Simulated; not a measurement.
# Se on Al(110), shortbridge start, 2x2 cell: photoemission fingerprints, part 4 of 5

Wanted: core-level shifts and unfolded surface bands for Se on Al(110), shortbridge start, 2x2 cell.

DFT, PBE, plane-wave PAW, default files, scalar-relativistic.

So far, work function, upper face (eV): step 2 (the clean face) 3.95; step 3 (relaxing the atoms) 4.61.

### Step 4. Bands by layer (continued)

Shapes are the site's partial DOS without matrix elements, which overweights lines from ligand s bands. The intensity by emission energy less the core level's binding energy, zero at the Fermi level; read off at these points; 7 of 10 lines; values in % of the unpolarised maximum:

| emission energy less the core level's binding energy (eV) | Se K-beta valence | Se K-beta valence, E along x | Se K-beta valence, E along y | Se K-beta valence, E along z | Se L3-N1 | Al K-beta | Al K-beta, E along x |
| --- | --- | --- | --- | --- | --- | --- | --- |
| -14.50 | 1.91 | 1.59 | 1.74 | 2.39 | 9.59 | 0.625 | 0.516 |
| -14.00 | 2.17 | 1.73 | 1.91 | 2.86 | 18.5 | 0.840 | 0.611 |
| -13.50 | 2.49 | 1.88 | 2.11 | 3.49 | 43.9 | 1.58 | 0.812 |
| -13.00 | 2.82 | 2.05 | 2.34 | 4.07 | 94.1 | 5.63 | 1.60 |
| -12.50 | 3.05 | 2.25 | 2.62 | 4.28 | 73.4 | 3.59 | 1.38 |
| -12.00 | 3.23 | 2.48 | 2.95 | 4.27 | 29.7 | 1.70 | 1.28 |
| -11.50 | 3.50 | 2.75 | 3.36 | 4.38 | 13.8 | 1.84 | 1.65 |
| -11.00 | 3.89 | 3.06 | 3.86 | 4.76 | 7.94 | 2.91 | 2.65 |
| -10.50 | 4.44 | 3.43 | 4.48 | 5.39 | 5.43 | 7.73 | 6.82 |
| -10.00 | 5.15 | 3.87 | 5.28 | 6.28 | 4.16 | 14.6 | 15.0 |
| -9.50 | 6.07 | 4.41 | 6.30 | 7.49 | 3.40 | 19.1 | 21.3 |
| -9.00 | 7.28 | 5.06 | 7.63 | 9.13 | 3.16 | 24.7 | 26.5 |
| -8.50 | 8.85 | 5.87 | 9.39 | 11.3 | 3.27 | 34.2 | 31.9 |
| -8.00 | 10.9 | 6.88 | 11.7 | 14.0 | 3.20 | 39.1 | 37.9 |
| -7.50 | 13.6 | 8.19 | 14.9 | 17.6 | 3.08 | 40.9 | 44.9 |
| -7.00 | 17.2 | 9.89 | 19.2 | 22.6 | 3.11 | 43.5 | 45.8 |
| -6.50 | 22.3 | 12.2 | 25.2 | 29.5 | 3.46 | 45.9 | 50.2 |
| -6.00 | 29.3 | 15.3 | 33.8 | 38.7 | 4.32 | 55.1 | 50.3 |
| -5.50 | 38.4 | 19.7 | 45.7 | 49.7 | 4.78 | 58.3 | 56.5 |
| -5.00 | 49.9 | 26.0 | 61.3 | 62.4 | 4.89 | 60.8 | 59.5 |
| -4.50 | 63.7 | 35.3 | 79.8 | 75.9 | 4.75 | 60.6 | 61.3 |
| -4.00 | 78.4 | 49.3 | 97.5 | 88.4 | 4.47 | 63.8 | 65.8 |
| -3.50 | 90.8 | 70.2 | 106 | 95.8 | 4.24 | 77.8 | 70.5 |
| -3.42 | 92.3 | 74.2 | 107 | 96.2 | 4.11 | 81.1 | 74.3 |
| -3.32 | 94.0 | 79.5 | 106 | 96.2 | 3.89 | 84.2 | 79.0 |
| -3.00 | 97.8 | 98.1 | 102 | 93.8 | 3.03 | 87.7 | 86.9 |
| -2.50 | 100.0 | 128 | 87.2 | 84.4 | 1.91 | 98.5 | 93.9 |
| -2.00 | 97.6 | 150 | 70.3 | 72.5 | 1.19 | 95.8 | 89.4 |
| -1.72 | 93.6 | 153 | 61.5 | 66.4 | 0.941 | 88.3 | 83.9 |
| -1.50 | 88.8 | 149 | 55.3 | 62.2 | 0.814 | 85.9 | 83.6 |
| -1.00 | 73.3 | 123 | 43.4 | 53.1 | 0.671 | 86.7 | 83.4 |
| -0.50 | 55.8 | 90.1 | 33.7 | 43.2 | 0.623 | 75.5 | 72.9 |
| 0.00 | 40.3 | 62.1 | 25.6 | 32.9 | 0.524 | 44.7 | 46.3 |
| 0.50 | 28.6 | 42.6 | 18.9 | 23.9 | 0.378 | 11.5 | 11.6 |
| 1.00 | 20.6 | 30.2 | 14.1 | 17.4 | 0.297 | 5.32 | 5.27 |

Recipe: projected DOS times atomic cross section and asymmetry factor (unpolarised light, 90° from the beam), occupied states only, Fermi edge at 20 K, a Lorentzian width of 0.05 eV growing by 0 eV per eV of binding energy, and a resolution of 0.35 eV. Each atom is damped by exp[−depth/(λ cos θ)], θ = 60° from the normal, λ from the universal curve. Curves are cut 10 eV under the photon energy, above any shell that the free atom's threshold puts out of reach, or at the lower edge of the window: 11.2 eV at 21.2 eV, 14.8 eV at 60 eV, 14.8 eV at 100 eV, 14.8 eV at 1486.7 eV and 14.8 eV at 9251.7 eV. Matrix elements of the solid and inelastic losses aren't modelled, nor non-dipole terms, which matter above 3 keV.

Share of each shell in the spectrum's area (%), by photon energy:

| shell | 21.2 eV | 60 eV | 100 eV | 1486.7 eV | 9251.7 eV |
| --- | --- | --- | --- | --- | --- |
| Se 4s | 0.0 | 13.7 | 15.1 | 18.9 | 38.8 |
| Se 4p | 81.8 | 11.7 | 11.6 | 29.0 | 16.7 |
| Al 3s | 11.6 | 31.3 | 30.7 | 43.8 | 43.2 |
| Al 3p | 6.6 | 43.3 | 42.6 | 8.2 | 1.3 |

Regions along c: top from 12.6 to 19.0 Å, middle from 10.0 to 12.6 Å, bottom from 3.5 to 10.0 Å.

States with weight above 0.08 nearest the zero at X of the zone, within the window kept, -8.0 to 4.0 eV (levels that the program groups as degenerate share a row):

| E (eV) | weight, total | weight, top | weight, middle | weight, bottom |
| --- | --- | --- | --- | --- |
| -2.42 | 0.17 | 0.05 | 0.04 | 0.09 |
| -2.17 | 0.54 | 0.15 | 0.11 | 0.28 |
| -1.91 | 0.36 | 0.23 | 0.05 | 0.08 |
| -1.25 | 0.20 | 0.07 | 0.04 | 0.09 |
| 0.20 | 0.32 | 0.07 | 0.09 | 0.16 |
| 0.28 | 0.75 | 0.18 | 0.17 | 0.40 |
| 0.79 | 0.11 | 0.03 | 0.03 | 0.05 |
| 0.83 | 0.13 | 0.03 | 0.03 | 0.07 |
| 1.00 | 0.46 | 0.14 | 0.11 | 0.21 |
| 1.95 | 0.11 | 0.04 | 0.02 | 0.05 |

States with weight above 0.08 nearest the zero at Γ of the zone, within the window kept, -8.0 to 4.0 eV (levels that the program groups as degenerate share a row):

| E (eV) | weight, total | weight, top | weight, middle | weight, bottom |
| --- | --- | --- | --- | --- |
| -1.91 | 0.25 | 0.15 | 0.03 | 0.07 |
| -1.26 | 0.09 | 0.04 | 0.01 | 0.04 |
| -1.25 | 0.32 | 0.09 | 0.09 | 0.14 |
| -0.99 | 0.86 | 0.06 | 0.47 | 0.34 |
| -0.72 | 0.88 | 0.15 | 0.28 | 0.46 |
| -0.72 | 0.63 | 0.15 | 0.18 | 0.30 |
| 0.20 | 0.29 | 0.11 | 0.05 | 0.14 |
| 0.79 | 0.88 | 0.17 | 0.27 | 0.44 |
| 1.72 | 0.47 | 0.12 | 0.14 | 0.21 |
| 1.91 | 0.48 | 0.12 | 0.14 | 0.22 |

States with weight above 0.08 nearest the zero at Y of the zone, within the window kept, -8.0 to 4.0 eV (levels that the program groups as degenerate share a row):

| E (eV) | weight, total | weight, top | weight, middle | weight, bottom |
| --- | --- | --- | --- | --- |
| -1.91 | 0.10 | 0.10 | 0.00 | 0.00 |
| -1.25 | 0.12 | 0.04 | 0.04 | 0.05 |
| -1.20 | 0.87 | 0.15 | 0.22 | 0.49 |
| 0.20 | 0.17 | 0.06 | 0.04 | 0.06 |
| 0.49 | 0.31 | 0.12 | 0.04 | 0.14 |
| 1.00 | 0.44 | 0.14 | 0.10 | 0.19 |
| 1.10 | 0.55 | 0.16 | 0.11 | 0.28 |
| 1.68 | 1.00 | 0.09 | 0.54 | 0.37 |
| 1.72 | 0.52 | 0.04 | 0.30 | 0.18 |
| 1.91 | 0.48 | 0.02 | 0.25 | 0.21 |

States with weight above 0.08 nearest the zero at S of the zone, within the window kept, -8.0 to 4.0 eV (levels that the program groups as degenerate share a row):

| E (eV) | weight, total | weight, top | weight, middle | weight, bottom |
| --- | --- | --- | --- | --- |
| -1.25 | 0.36 | 0.09 | 0.10 | 0.17 |
| -1.20 | 0.11 | 0.07 | 0.02 | 0.01 |
| -0.99 | 0.13 | 0.03 | 0.04 | 0.06 |
| -0.72 | 0.35 | 0.11 | 0.09 | 0.15 |
| 0.20 | 0.22 | 0.06 | 0.07 | 0.09 |
| 0.28 | 0.19 | 0.07 | 0.04 | 0.08 |
| 0.49 | 0.69 | 0.19 | 0.13 | 0.36 |
| 0.83 | 0.82 | 0.21 | 0.24 | 0.36 |
| 0.87 | 1.00 | 0.27 | 0.30 | 0.43 |
| 1.10 | 0.43 | 0.07 | 0.06 | 0.30 |

The largest force component on a free atom is 0.044 eV/Å, a little over the usual target of 0.03 eV/Å. At the Fermi level the DOS is 10.01 states/eV a cell, and on the broadened curves Al 3p holds 61 % of the total there.

### Step 5. Core levels by total-energy differences

XPS shifts tell sites apart. Each chosen atom gets a core hole in a self-consistent pass of its own.

input.yaml

```yaml
crystal:
  lattice:
    - [8.08, 0.0, 0.0]
    - [0.0, 5.713422792, 0.0]
    - [0.0, 0.0, 22.563422792]
  atoms:
    - { symbol: Se_h, position: [0.0009550684, 0.25, 0.6666160745] }
    - { symbol: Al_h, position: [-5.84473e-05, -0.0136506649, 0.584677095] }
    - { symbol: Al, position: [0.499930141, 0.0015302286, 0.5810651512] }
    - { symbol: Al, position: [-5.84473e-05, 0.5136506649, 0.584677095] }
    - { symbol: Al_h, position: [0.499930141, 0.4984697714, 0.5810651512] }
    - { symbol: Al, position: [0.247481642, 0.25, 0.5213942333] }
    - { symbol: Al, position: [0.7525182313, 0.25, 0.5214278964] }
    - { symbol: Al, position: [0.2488916602, 0.75, 0.5244078412] }
    - { symbol: Al, position: [0.7510025942, 0.75, 0.5244175782] }
    - { symbol: Al_h, position: [0.0, 0.0, 0.459004447] }
    - { symbol: Al, position: [0.5, 0.0, 0.459004447] }
    - { symbol: Al, position: [0.0, 0.5, 0.459004447] }
    - { symbol: Al, position: [0.5, 0.5, 0.459004447] }
    - { symbol: Al, position: [0.25, 0.25, 0.395700412] }
    - { symbol: Al, position: [0.75, 0.25, 0.395700412] }
    - { symbol: Al, position: [0.25, 0.75, 0.395700412] }
    - { symbol: Al, position: [0.75, 0.75, 0.395700412] }
    - { symbol: Al, position: [0.0, 0.0, 0.332396377] }
    - { symbol: Al, position: [0.5, 0.0, 0.332396377] }
    - { symbol: Al, position: [0.0, 0.5, 0.332396377] }
    - { symbol: Al, position: [0.5, 0.5, 0.332396377] }
kpoints:
  mp_grid: { grid: [6, 8, 1] }
scf:
  occupations: { method: fermi_dirac, width: 0.05 }
  n_extra_bands: 16
hamiltonian:
  xc: pbe
  pseudopotentials: { kind: paw }
output:
  forces: true
  write_potential: true
  volumetric_format: []
  core_levels:
    shells: { Se_h: "3d", Al_h: "2p" }
    counted_from: fermi_level
    add_spin: false
efield:
  axis: 3
  dipole_correction: true
```

On the command line:

```bash
dft run input.yaml --threads 4 --pin off --max-ram 12288MiB --backend cpu --events-out ev --progress --plain --runs-dir out
```

Numbers of over 12 decimals in the logs are rounded to 6 here.

The program printed:

```text
[...]
Crystal: 21 atoms, lattice volume = 1041.628 Å³
Basis set: ecut = 420 eV, 20471 PW (Γ), exchange–correlation on 120×80×320 points (8 copies of the dense FFT grid, shifted against one another)
Bands: 54, of which v1, the nominal top of the filled ones, is band 38 counted from 1 (37 counted from 0)
Symmetry: 1 space group operations
[...]
k-points: 26 of 48 (time reversal used)
[...]
SCF iter   1: F=—  HF=-16215.168790 eV  |F-HF|=—  |Δ(HF+E_count)|=         —  Δρ=1.59e-3  dr2=3.17e-1  ethr=1.77e-3  p=-0.193 e·Å  D=-3.36e-2 V/Å  ΔV_dip=0.76 eV  dr2_dipole=1.16e-1  V_vac-E_F(+/−)=4.72/3.96 eV  ⟨swp⟩=9.4  Hψ=8077  notcnv=0  defer=12
[...]
SCF iter   7: F=-16215.151889 eV  HF=-16215.151889 eV  |F-HF|=5.17e-8  |Δ(HF+E_count)|=   2.49e-7  Δρ=1.10e-6  dr2=2.61e-8  ethr=1.32e-10  p=-0.163 e·Å  D=-2.82e-2 V/Å  ΔV_dip=0.64 eV  dr2_dipole=8.46e-10  V_vac-E_F(+/−)=4.63/4.00 eV  ⟨swp⟩=27.0  Hψ=13271  notcnv=0
SCF 1 converged in 7 iterations: F = -16215.151889 eV  dr2 = 2.61e-8
[...]
── core hole 1/4: 3d of Se_h 0 ──
── 3d of Se_h 0: 53.434 eV over the cell without the hole, in 9 iterations ──
── core hole 2/4: 2p of Al_h 1 ──
── 2p of Al_h 1: 73.131 eV over the cell without the hole, in 9 iterations ──
── core hole 3/4: 2p of Al_h 4 ──
── 2p of Al_h 4: 72.896 eV over the cell without the hole, in 9 iterations ──
── core hole 4/4: 2p of Al_h 9 ──
── 2p of Al_h 9: 72.927 eV over the cell without the hole, in 9 iterations ──
SCF converged after 7 iterations
Free energy (F): -16215.151889 eV
[...]
Internal energy: -16215.068380 eV  (E = F + TS)
E sigma→0 (E₀):  -16215.110135 eV
Entropy (-TS):   -0.083510 eV (-3.977 meV/atom)
Fermi energy:    -0.072249 eV
Dipole field:    D = -0.028224 V/Å  (p = -0.162468 e·Å, saw-weighted, corrected)
Work function:   Φ+ = 4.6333 eV   Φ− = 3.9964 eV
[...]
--- Forces (eV/Å), atoms counted from 1 ---
  atom   1  Se_h    -0.00219103    -0.00000003    -0.02408524
  atom   2  Al_h     0.00092422    -0.02479559    -0.04352694
  atom   3  Al       0.00011036     0.03113625    -0.00546335
  atom   4  Al       0.00092427     0.02479560    -0.04352700
  atom   5  Al_h     0.00011037    -0.03113625    -0.00546329
  atom   6  Al       0.02977564     0.00000004    -0.03210600
  atom   7  Al      -0.03006897    -0.00000005    -0.03234545
  atom   8  Al       0.02966995    -0.00000004    -0.03875221
  atom   9  Al      -0.02966840     0.00000005    -0.03876226
  atom  10  Al_h    -0.00030267    -0.05710514    -0.03175209
  atom  11  Al       0.00032358    -0.05728336    -0.19281238
  atom  12  Al      -0.00030254     0.05710514    -0.03175202
  atom  13  Al       0.00032349     0.05728337    -0.19281243
  atom  14  Al       0.00203802     0.00000006    -0.08762019
  atom  15  Al      -0.00161066    -0.00000007    -0.08675714
  atom  16  Al       0.01581450    -0.00000005    -0.11205626
  atom  17  Al      -0.01594512     0.00000007    -0.11189499
  atom  18  Al      -0.00011030    -0.04479434     0.26262039
  atom  19  Al       0.00014776     0.05058882     0.29311257
  atom  20  Al      -0.00011023     0.04479436     0.26262038
  atom  21  Al       0.00014773    -0.05058884     0.29311259
  max |Σ_I F_I| component: 2.33e-5 eV/Å
--- Band table (eV; the first three rows and the last of 26) ---
  k-point 0: bands = [... 34 lower, -1.2737, -1.0591, -0.7967, -0.7929, 0.1238, 0.2072, 0.4174, 0.7212, ... 12 higher]
  k-point 1: bands = [... 34 lower, -0.8631, -0.7986, -0.6863, -0.6293, -0.2506, -0.0138, 0.3478, 0.3771, ... 12 higher]
  k-point 2: bands = [... 34 lower, -0.7888, -0.5467, -0.5416, -0.4786, -0.1406, 0.2149, 0.3684, 0.6119, ... 12 higher]
  k-point 25: bands = [... 34 lower, -0.5920, -0.5489, -0.2229, -0.1702, -0.0800, 0.0062, 0.6648, 1.2326, ... 12 higher]
--- Core levels from the Fermi level (as output.core_levels.counted_from types it; a hole's nearest image at 5.7 Å) ---
  the holes have no spin, as output.core_levels.add_spin types it
  atom         alike  shell      binding/eV   shift/eV difference/eV images/eV   SCF
  Se_h 0           1     3d          53.434     +0.000        53.434         –     9
  Al_h 1           1     2p          73.131     +0.000        73.131         –     9
  Al_h 4           1     2p          72.896     -0.235        72.896         –     9
  Al_h 9           1     2p          72.927     -0.204        72.927         –     9
  the dataset of Se_h with a 3d hole: scattering error 0.004 eV; free atom: scalar-relativistic, large and small components
  the two lines of Se_h's 3d: 3d3/2 +0.507 eV and 3d5/2 -0.338 eV off its levels, 2 : 3 in strength
  the dataset of Al_h with a 2p hole: scattering error 0.001 eV (0.004 eV in the local channel); free atom: scalar-relativistic, large and small components
  the two lines of Al_h's 2p: 2p1/2 +0.276 eV and 2p3/2 -0.138 eV off its levels, 1 : 2 in strength
```

The job ended after 2.6 min (4 threads of Intel Xeon Platinum 8488C (Sapphire Rapids), shared host; peak memory 2.5 GiB).

Numbers from this step:

```yaml
fermi_energy: -0.07225 eV
symmetry_operations: 1
```

Levels are total-energy differences with one electron taken from the core. The electron goes to the Fermi level, so the difference is a binding energy from E_F. The hole's nearest image is 5.7 Å away, and the holes carry no spin, so absolute levels are rough.

| atom | region | shell | level (eV) | shift (eV) | potential at nucleus, shift (V) | j lines (eV) | doubts |
| --- | --- | --- | --- | --- | --- | --- | --- |
| Se1 | adsorbate | 3d | 53.43 | - | +0.00 | 53.94 / 53.10 | - |
| Al2 | layer 1 | 2p | 73.13 | +0.20 | +0.17 | 73.41 / 72.99 | - |
| Al5 | layer 1 | 2p | 72.90 | -0.03 | +0.08 | 73.17 / 72.76 | - |
| Al10 | layer 3 | 2p | 72.93 | +0.00 | +0.00 | 73.20 / 72.79 | - |

Levels of p, d and f shells are means over their two j lines, weighted by degeneracy; the splitting comes from the atom's own solve. Shifts count from the last listed atom of each element. A higher potential at the nucleus binds core electrons more tightly, so that column is a rough initial-state shift.

The Al 2p lines of the listed atoms alone (other atoms of the cell aren't counted), as Gaussians 0.3 eV wide, no depth weighting. The intensity by Al 2p level; read off at these points:

Al 2p level (eV), intensity (%) and a bar:
```
    72.20          0 
    72.30          0 
    72.40          1 
    72.50          9 ###
    72.60         36 ###########
    72.70         77 #######################
    72.80        100 ##############################
    72.82        100 ##############################
    72.90         91 ###########################
    73.00         77 #######################
    73.10         70 #####################
    73.20         61 ##################
    73.30         48 ##############
    73.40         33 ##########
    73.50         19 ######
    73.60          7 ##
    73.70          2 
    73.80          0 
    73.90          0 
    74.00          0
```

(Part 4 of 5 ends here.)

[Logs are printed without paths, hosts, clocks, repeated set-up lines and the standing remarks that a program may print on its own settings, such as how far it seeks lower states.]

[Hosts, paths, dates, database ids (printed as entryN), source tags and the programs' standing remarks are cut or masked in the printed files.]

[Maps of the electrostatic potential energy from the program leave out the sawtooth potential of an applied field or a dipole correction, so their vacuum need not be flat; work functions include it.]
